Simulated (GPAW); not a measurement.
# one Sb atom in a Na chain: current against bias, fitted and tested on a withheld row

System: one Sb atom in a Na chain, 12 Na and 1 Sb in the cell. Cell as run: a = 9.000, b = 9.000, c = 42.148 Å, angles 90.0, 90.0, 90.0°, 13 atoms. From the study “Segments of Sb in a Na chain: a series of junctions”.

Method: GPAW LCAO, PAW setups; Landauer transmission from Green's functions with principal layers (ASE), zero bias; GPAW LCAO, PAW setups; Landauer transmission from Green's functions with principal layers (ASE), zero bias (GPAW 26.7.0). Settings shared by all rows: foreign atoms 1, DZP basis, PBE, grid spacing 0.2 Å, smearing width 0.1 eV, energies (-2, 2, 0.05) eV, broadening 0.0001 eV, 9 k-points along the leads, period 13.2 Å, temperature 500 K. The geometry was built from estimated bond lengths and not relaxed, so the numbers describe this model structure. The run had no spin polarisation, so a magnetic state, which chains and small molecules with open shells often have, wasn't tested. Spin-orbit coupling is left out, which matters for the heavy atoms here. The currents use the zero-bias T(E) throughout, which holds only while the bias is small against the distance to the nearest feature.

Current through one cell, from the zero-bias transmission, 1. The runs together.

Results; the value marked ? is withheld:

| bias (V) | current (μA) |
| --- | --- |
| 0.1 | 2.23 |
| 0.2 | 4.44 |
| 0.5 | 10.77 |
| 1 | ? |
| 1.5 | 26.58 |
| 2 | 31.28 |

Q: Fit the rows given and predict the current at bias = 1 V.

**Law.** With a transmission fixed at zero bias and a window split evenly, the current is odd in the bias: the first term is the conductance and the next ones follow the change of the transmission across the window. In symbols, I = c1 V + c3 V³ + c5 V⁵, with current in μA.

**Fit.** Least squares on 5 rows gives c1 = 22.1646, c3 = -2.4188 and c5 = 0.19691.

```csv
bias (V),computed,fit,computed − fit
0.1,2.23,2.214,0.016
0.2,4.44,4.414,0.026
0.5,10.77,10.786,-0.016
1.5,26.58,26.579,0.001
2,31.28,31.280,0.000
```

In this fit the linear term is a conductance of 0.286 G₀ (G₀ = 77.48 μS).

**Prediction.** At bias = 1 V the law predicts 19.943 μA. The computed value is 19.81 μA, 0.133 below the prediction (0.7 % of it). The row lies between fitted rows, so this is an interpolation. The miss is 8.5 times the rms residual of the fit, 0.016.

The run (GPAW, transmission, PBE, LCAO, Na12Sb, 13 atoms, k-mesh 1×1×2, basis dzp, transverse mesh 1×1) took 75 s on 2 threads of Arm Neoverse V2, shared host.

[Logs are printed without paths, hosts, clocks, repeated set-up lines and the standing remarks that a program may print on its own settings, such as how far it seeks lower states.]

[Hosts, paths, dates, database ids (printed as entryN), source tags and the programs' standing remarks are cut or masked in the printed files.]
